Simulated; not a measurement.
# SiC/AlN/Zr: a contact from a semiconductor to a metal, part 2 of 5

Wanted: barrier heights, local density of states and T(E) for SiC/AlN/Zr. The semiconductor is SiC zinc blende(111), undoped, with its far face capped by hydrogen, and the metal is Zr hcp(0001), with AlN zinc blende(111) between them (whole bilayers). After relaxation the nearest pair at the metal is Zr–Al at 3.26 Å, at a slant. The common net has a side of 3.097 Å, which strains the semiconductor by +0.0 %, the layer between by -0.5 % and the metal by -4.1 %, against typed lattice constants near PBE's. The first steps treat the bulk crystals alone.

PBE DFT, plane waves, PAW files (the session's first sound run).

So far. Step 2 (Layer spacing of the electrode, 6 atoms, electrode SiC …): Little changed from the start: no atom moved by 0.005 Å and no cell edge by 0.1 %.

**4. Relaxation**

System of this step: SiC/AlN/Zr. The cell holds 18 atoms: 3 C, 3 Si, 3 N, 3 Al, 5 Zr and 1 H. Cell: a = 3.097 Å, b = 3.097 Å, c = 42.353 Å, α = 90.0°, β = 90.0°, γ = 120.0°. Vacuum lies along c.

The bonds at the contact set its dipole, and with it the barrier heights, so the interface is relaxed first in a short slab. The dipole correction removes the field between the unlike outer faces.

input.yaml reads:

```yaml
crystal:
  lattice:
    - [3.097, 0.0, 0.0]
    - [-1.5485, 2.6820806755, 0.0]
    - [0.0, 0.0, 42.3534605891]
  atoms:
    - { symbol: C, position: [0.0, 0.0, 0.1888865724] }
    - { symbol: Si, position: [0.33333333, 0.66666667, 0.2038137302] }
    - { symbol: C, position: [0.33333333, 0.66666667, 0.2485952038] }
    - { symbol: Si, position: [0.66666667, 0.33333333, 0.2635223616] }
    - { symbol: C, position: [0.66666667, 0.33333333, 0.3083038352] }
    - { symbol: Si, position: [0.0, 0.0, 0.323230993] }
    - { symbol: "N", position: [0.0, 0.0, 0.3673832293] }
    - { symbol: Al, position: [0.33333333, 0.66666667, 0.3824262568] }
    - { symbol: "N", position: [0.33333333, 0.66666667, 0.427555339] }
    - { symbol: Al, position: [0.66666667, 0.33333333, 0.4425983664] }
    - { symbol: "N", position: [0.66666667, 0.33333333, 0.4877274487] }
    - { symbol: Al, position: [0.0, 0.0, 0.5027704761] }
    - { symbol: Zr, position: [0.33333333, 0.66666667, 0.5599406746] }
    - { symbol: Zr, position: [0.66666667, 0.33333333, 0.6227338629] }
    - { symbol: Zr, position: [0.33333333, 0.66666667, 0.6855270511] }
    - { symbol: Zr, position: [0.66666667, 0.33333333, 0.7483202394] }
    - { symbol: Zr, position: [0.33333333, 0.66666667, 0.8111134276] }
    - { symbol: H, position: [0.0, 0.0, 0.1629146687] }
kpoints:
  mp_grid: { grid: [8, 8, 1] }
scf:
  occupations: { method: fermi_dirac, width: 0.1 }
  max_iter: 150
hamiltonian:
  xc: pbe
efield:
  axis: 3
  dipole_correction: true
relax:
  f_tol: 0.04
  max_steps: 60
output:
  forces: true
```

On the command line:

```bash
dft run input.yaml --threads 4 --pin off --max-ram 16384MiB --backend cpu --events-out ev --progress --plain --runs-dir out
```

Numbers of over 12 decimals in the logs are rounded to 6 here.

Log:

```text
[...]
Crystal: 18 atoms, lattice volume = 351.805 Å³
Basis set: ecut = 420 eV, 6849 PW (Γ), exchange–correlation on 48×48×576 points (8 copies of the dense FFT grid, shifted against one another)
Bands: 73, of which v1, the nominal top of the filled ones, is band 55 counted from 1 (54 counted from 0)
Symmetry: 6 space group operations
[...]
k-points: 10 of 64 (time reversal used)
[...]
SCF iter   1: F=—  HF=-26367.493266 eV  |F-HF|=—  |Δ(HF+E_count)|=         —  Δρ=6.58e-3  dr2=1.09e1  ethr=1.77e-3  p=-0.051 e·Å  D=-2.64e-2 V/Å  ΔV_dip=1.12 eV  dr2_dipole=2.93e0  V_vac-E_F(+/−)=4.48/3.37 eV  ⟨swp⟩=11.1  Hψ=4201  notcnv=0  defer=9
efield: sawtooth ramp at fractional position 0.9370 (placed from the atoms, in the widest stretch of the axis that holds none; the zero of the levels goes with the place), width 0.1000; the density the first Hamiltonian is built on has a dipole p = -0.051 e·Å; the dipole correction subtracts the counter field D = -2.64e-2 V/Å, which shifts the + side's vacuum level by +1.12 eV against the − side's; the planar-averaged density in the ramp window peaks in size at 3.0e-4 e/Å³
[...]
SCF iter   2: F=—  HF=-26559.302278 eV  |F-HF|=—  |Δ(HF+E_count)|=    1.92e2  Δρ=2.16e-1  dr2=3.98e4  ethr=1.77e-3  p=-0.745 e·Å  D=-3.83e-1 V/Å  ΔV_dip=16.23 eV  dr2_dipole=4.97e4  V_vac-E_F(+/−)=10.91/-5.32 eV  ⟨swp⟩=34.9  Hψ=17094  notcnv=0  defer=30  recentre
[...]
SCF iter  16: F=-26367.118416 eV  HF=-26367.118417 eV  |F-HF|=1.51e-6  |Δ(HF+E_count)|=   7.30e-8  Δρ=1.29e-5  dr2=1.55e-6  ethr=3.67e-8  p=-0.095 e·Å  D=-4.90e-2 V/Å  ΔV_dip=2.07 eV  dr2_dipole=6.31e-7  V_vac-E_F(+/−)=4.25/2.17 eV  ⟨swp⟩=3.8  Hψ=2447  notcnv=0
WARN: efield: at this solve's end the planar-averaged density reaches 9.38e-5 e/Å³ inside the ramp window [0.9134, 0.0606] (bound 1e-5 e/Å³); the window's nearer edge stands 4.33 Å from this solve's nearest atom along the axis. Its work functions, free energy, forces, stress, dipole, levels and responses can be off, and this figure does not tell by how much. A short vacuum, a low `basis.ecutwfc` or `basis.ecutrho_ratio` and negative occupations (`scf.occupations.method`) can put density there. See the manual's quickstart, § The vacuum guard
SCF 1 converged in 16 iterations: F = -26367.118416 eV  dr2 = 1.55e-6
[...]
relax step   1: F+E_penalty+E_count = -26367.11841570 eV  Δ(F+E_penalty+E_count) = +0.000e0 eV  max|allowed force component| = 1.536e0 eV/Å  Δτ_max = 0.0000 Å  (16 SCF iters, dr2 threshold 4.00e-5 eV, accepted)
[...]
SCF iter   1: F=—  HF=-26367.539409 eV  |F-HF|=—  |Δ(HF+E_count)|=         —  Δρ=7.80e-3  dr2=1.65e0  ethr=1.50e-3  p=-0.095 e·Å  D=-4.90e-2 V/Å  ΔV_dip=2.07 eV  dr2_dipole=7.06e-2  V_vac-E_F(+/−)=4.26/2.19 eV  ⟨swp⟩=1.3  Hψ=3687  notcnv=0  defer=9
efield: sawtooth ramp at fractional position 0.9370 (handed on by an earlier solve), width 0.1000; the density the first Hamiltonian is built on has a dipole p = -0.095 e·Å; the dipole correction subtracts the counter field D = -4.90e-2 V/Å, which shifts the + side's vacuum level by +2.07 eV against the − side's; the planar-averaged density in the ramp window peaks in size at 8.2e-5 e/Å³
[...]
SCF iter   2: F=—  HF=-26367.467218 eV  |F-HF|=—  |Δ(HF+E_count)|=   7.22e-2  Δρ=5.77e-3  dr2=9.09e-1  ethr=1.50e-3  p=-0.124 e·Å  D=-6.39e-2 V/Å  ΔV_dip=2.70 eV  dr2_dipole=1.09e-1  V_vac-E_F(+/−)=4.21/1.50 eV  ⟨swp⟩=3.8  Hψ=1558  notcnv=0  defer=11
[...]
SCF iter   6: F=-26367.383272 eV  HF=-26367.383271 eV  |F-HF|=1.14e-6  |Δ(HF+E_count)|=   4.39e-5  Δρ=7.89e-5  dr2=1.93e-5  ethr=9.17e-8  p=-0.102 e·Å  D=-5.25e-2 V/Å  ΔV_dip=2.22 eV  dr2_dipole=1.14e-6  V_vac-E_F(+/−)=4.24/2.02 eV  ⟨swp⟩=3.0  Hψ=2787  notcnv=0
[...]
SCF 2 converged in 6 iterations: F = -26367.383272 eV  dr2 = 1.93e-5
relax step   2: F+E_penalty+E_count = -26367.38327204 eV  Δ(F+E_penalty+E_count) = -2.649e-1 eV  max|allowed force component| = 8.846e-1 eV/Å  Δτ_max = 0.1949 Å  (6 SCF iters, dr2 threshold 1.00e-4 eV, accepted)
SCF iter   1: F=—  HF=-26367.686053 eV  |F-HF|=—  |Δ(HF+E_count)|=         —  Δρ=1.13e-2  dr2=1.35e1  ethr=3.10e-3  p=-0.102 e·Å  D=-5.25e-2 V/Å  ΔV_dip=2.22 eV  dr2_dipole=3.52e0  V_vac-E_F(+/−)=4.26/2.04 eV  ⟨swp⟩=5.4  Hψ=2118  notcnv=0  defer=6
[...]
SCF iter   7: F=-26367.496879 eV  HF=-26367.496884 eV  |F-HF|=5.25e-6  |Δ(HF+E_count)|=   3.59e-7  Δρ=3.36e-5  dr2=1.14e-5  ethr=4.49e-8  p=-0.106 e·Å  D=-5.48e-2 V/Å  ΔV_dip=2.32 eV  dr2_dipole=3.99e-6  V_vac-E_F(+/−)=4.27/1.95 eV  ⟨swp⟩=5.0  Hψ=2397  notcnv=0
[...]
SCF 3 converged in 7 iterations: F = -26367.496879 eV  dr2 = 1.14e-5
relax step   3: F+E_penalty+E_count = -26367.49687900 eV  Δ(F+E_penalty+E_count) = -1.136e-1 eV  max|allowed force component| = 4.346e-1 eV/Å  Δτ_max = 0.1943 Å  (7 SCF iters, dr2 threshold 4.89e-5 eV, accepted)
[...]
relax step   4: F+E_penalty+E_count = -26367.50485312 eV  Δ(F+E_penalty+E_count) = -7.974e-3 eV  max|allowed force component| = 3.563e-1 eV/Å  Δτ_max = 0.0638 Å  (6 SCF iters, dr2 threshold 4.56e-5 eV, accepted)
[...]
relax step   5: F+E_penalty+E_count = -26367.51382330 eV  Δ(F+E_penalty+E_count) = -8.970e-3 eV  max|allowed force component| = 4.141e-2 eV/Å  Δτ_max = 0.0321 Å  (5 SCF iters, dr2 threshold 3.06e-5 eV, accepted)
SCF iter   1: F=—  HF=-26367.513867 eV  |F-HF|=—  |Δ(HF+E_count)|=         —  Δρ=3.71e-4  dr2=1.36e-2  ethr=1.14e-4  p=-0.105 e·Å  D=-5.39e-2 V/Å  ΔV_dip=2.28 eV  dr2_dipole=2.34e-3  V_vac-E_F(+/−)=4.27/1.99 eV  ⟨swp⟩=2.2  Hψ=1001  notcnv=0  defer=16
[...]
SCF iter   8: F=-26367.513945 eV  HF=-26367.513945 eV  |F-HF|=7.74e-9  |Δ(HF+E_count)|=   2.35e-8  Δρ=1.71e-6  dr2=1.09e-8  ethr=9.17e-11  p=-0.104 e·Å  D=-5.37e-2 V/Å  ΔV_dip=2.27 eV  dr2_dipole=3.04e-11  V_vac-E_F(+/−)=4.25/1.98 eV  ⟨swp⟩=5.0  Hψ=2377  notcnv=0
[...]
SCF 6 converged in 8 iterations: F = -26367.513945 eV  dr2 = 1.09e-8
relax step   6: F+E_penalty+E_count = -26367.51394530 eV  Δ(F+E_penalty+E_count) = -1.220e-4 eV  max|allowed force component| = 8.549e-3 eV/Å  Δτ_max = 0.0068 Å  (8 SCF iters, accepted)
NSCF: frozen V_eff on 10 k-points
the band table was solved once a step of the walk had ended and its energy, with any forces and stress, was formed, with the checks that follow a solve (3881 applications of the Hamiltonian). They found nothing against the state; the energy, forces and stress were not computed again (output.eigenvalues in the input reference)
SCF converged after 8 iterations
Free energy (F): -26367.513945 eV
[...]
Internal energy: -26367.298007 eV  (E = F + TS)
E sigma→0 (E₀):  -26367.405976 eV
Entropy (-TS):   -0.215938 eV (-11.997 meV/atom)
Fermi energy:    7.575171 eV
Dipole field:    D = -0.053677 V/Å  (p = -0.104359 e·Å, saw-weighted, corrected)
Work function:   Φ+ = 4.2515 eV (in doubt: plateau slope 2.4e-2 eV/Å)   Φ− = 1.9821 eV
Levels:          The Fermi level and band energies are counted from a zero that moves with the ramp; work functions are not
Vacuum region:   at the solve's end the planar-averaged density reaches 1.51e-4 e/Å³ inside the ramp window [0.9134, 0.0606] (bound 1e-5 e/Å³)
[...]
--- Forces (eV/Å), atoms counted from 1 ---
  atom   1  C     -0.00000000     0.00000000     0.00256856
  atom   2  Si     0.00000000    -0.00000000     0.00085939
  atom   3  C     -0.00000000     0.00000000    -0.00105925
  atom   4  Si     0.00000000    -0.00000000    -0.00160586
  atom   5  C     -0.00000000     0.00000000    -0.00299854
  atom   6  Si     0.00000000    -0.00000000     0.00449538
  atom   7  N     -0.00000000     0.00000000    -0.00725142
  atom   8  Al     0.00000000    -0.00000000     0.00647344
  atom   9  N     -0.00000000     0.00000000     0.00000227
  atom  10  Al     0.00000000    -0.00000000    -0.00007432
  atom  11  N     -0.00000000     0.00000000     0.00354118
  atom  12  Al     0.00000000    -0.00000000    -0.00854345
  atom  13  Zr    -0.00000000     0.00000000     0.00258278
  atom  14  Zr    -0.00000000    -0.00000000    -0.00213124
  atom  15  Zr     0.00000000     0.00000000     0.00169916
  atom  16  Zr     0.00000000    -0.00000000     0.00027087
  atom  17  Zr     0.00000000     0.00000000     0.00156241
  atom  18  H      0.00000000    -0.00000000    -0.00028737
  max |Σ_I F_I| component: 1.04e-4 eV/Å
--- Band table (eV; the first three rows and the last of 10) ---
  k-point 0: bands = [... 51 lower, 7.6058, 7.6966, 7.9377, 8.3566, 8.5747, 8.5747, 8.6416, 8.6416, ... 14 higher]
  k-point 1: bands = [... 51 lower, 7.2856, 7.6481, 7.7270, 7.8816, 8.1267, 8.3078, 8.4426, 8.6234, ... 14 higher]
  k-point 2: bands = [... 51 lower, 6.7536, 6.9992, 7.3870, 7.5326, 7.7472, 7.9794, 8.1488, 8.5315, ... 14 higher]
  k-point 9: bands = [... 51 lower, 6.7440, 6.9417, 7.0436, 7.4062, 7.6039, 7.7969, 7.8809, 7.9427, ... 14 higher]
--- Relaxed structure (6 steps of the walk, 6 accepted, 0 SCFs on fresh bases) ---
  F+E_penalty+E_count = -26367.51394530 eV   max|allowed force component| = 8.549e-3 eV/Å
  atoms:
    - { symbol: C, position: [1.39167969563135e-17, -1.8617938113791636e-17, 0.187948] }
    - { symbol: Si, position: [0.333333, 0.666667, 0.201986] }
    - { symbol: C, position: [0.333333, 0.666667, 0.246798] }
    - { symbol: Si, position: [0.666667, 0.333333, 0.261467] }
    - { symbol: C, position: [0.666667, 0.333333, 0.306550] }
    - { symbol: Si, position: [1.3093474438332045e-17, -1.8617938113791636e-17, 0.320666] }
    - { symbol: N, position: [1.2258340715168502e-17, -1.8617938113791636e-17, 0.363168] }
    - { symbol: Al, position: [0.333333, 0.666667, 0.379652] }
    - { symbol: N, position: [0.333333, 0.666667, 0.423466] }
    - { symbol: Al, position: [0.666667, 0.333333, 0.440012] }
    - { symbol: N, position: [0.666667, 0.333333, 0.483963] }
    - { symbol: Al, position: [1.376982539128119e-17, -1.8617938113791642e-17, 0.501542] }
    - { symbol: Zr, position: [0.333333, 0.666667, 0.565950] }
    - { symbol: Zr, position: [0.666667, 0.333333, 0.628171] }
    - { symbol: Zr, position: [0.333333, 0.666667, 0.691930] }
    - { symbol: Zr, position: [0.666667, 0.333333, 0.756149] }
    - { symbol: Zr, position: [0.333333, 0.666667, 0.816112] }
    - { symbol: H, position: [1.3845307020775821e-17, -1.8617938113791636e-17, 0.161835] }
```

Wall time 46 s (4 threads of Arm Neoverse V2, shared host); peak memory 0.99 GiB; 2.9 min of CPU time.

This run has no spin polarisation although its electron count is odd.

Relaxation path:

| step | energy less that of the first step (eV) | largest force component (eV/Å) |
| --- | --- | --- |
| 1 | 0.0000 | 1.5363 |
| 2 | -0.2649 | 0.8846 |
| 3 | -0.3785 | 0.4346 |
| 4 | -0.3864 | 0.3563 |
| 5 | -0.3954 | 0.0414 |
| 6 | -0.3955 | 0.0085 |

The run keeps the 6 symmetry operations that it works with, so distortions that break them were not tested.

The atoms that moved most (Å):

| atom | dx | dy | dz | length |
| --- | --- | --- | --- | --- |
| Zr16 | 0.000 | 0.000 | 0.332 | 0.332 |
| Zr15 | 0.000 | 0.000 | 0.271 | 0.271 |
| Zr13 | 0.000 | 0.000 | 0.255 | 0.255 |
| Zr14 | 0.000 | 0.000 | 0.230 | 0.230 |
| Zr17 | 0.000 | 0.000 | 0.212 | 0.212 |
| N7 | 0.000 | 0.000 | -0.179 | 0.179 |
| N9 | 0.000 | 0.000 | -0.173 | 0.173 |
| N11 | 0.000 | 0.000 | -0.159 | 0.159 |

The relaxed structure:

```cif
data_structure
_symmetry_space_group_name_H-M 'P 1'
_symmetry_Int_Tables_number 1
_cell_length_a 3.0970
_cell_length_b 3.0970
_cell_length_c 42.3535
_cell_angle_alpha 90.000
_cell_angle_beta 90.000
_cell_angle_gamma 120.000
_cell_volume 351.80
loop_
_atom_site_label
_atom_site_type_symbol
_atom_site_fract_x
_atom_site_fract_y
_atom_site_fract_z
_atom_site_occupancy
C1 C 0.00000 0.00000 0.18795 1
Si2 Si 0.33333 0.66667 0.20199 1
C3 C 0.33333 0.66667 0.24680 1
Si4 Si 0.66667 0.33333 0.26147 1
C5 C 0.66667 0.33333 0.30655 1
Si6 Si 0.00000 0.00000 0.32067 1
N7 N 0.00000 0.00000 0.36317 1
Al8 Al 0.33333 0.66667 0.37965 1
N9 N 0.33333 0.66667 0.42347 1
Al10 Al 0.66667 0.33333 0.44001 1
N11 N 0.66667 0.33333 0.48396 1
Al12 Al 0.00000 0.00000 0.50154 1
Zr13 Zr 0.33333 0.66667 0.56595 1
Zr14 Zr 0.66667 0.33333 0.62817 1
Zr15 Zr 0.33333 0.66667 0.69193 1
Zr16 Zr 0.66667 0.33333 0.75615 1
Zr17 Zr 0.33333 0.66667 0.81611 1
H18 H 0.00000 0.00000 0.16183 1
```

This step gave:

* free energy: -26367.5139 eV
* Fermi energy: 7.575 eV

The largest force component on a free atom ends at 0.0085 eV/Å. At one or more of this run's solves the program warned of density in the dipole ramp over its bound, where dipole, forces and levels can be off.

[end of part 2 of 5]

[Logs are printed without paths, hosts, clocks, repeated set-up lines and the standing remarks that a program may print on its own settings, such as how far it seeks lower states.]

[Hosts, paths, dates, database ids (printed as entryN), source tags and the programs' standing remarks are cut or masked in the printed files.]
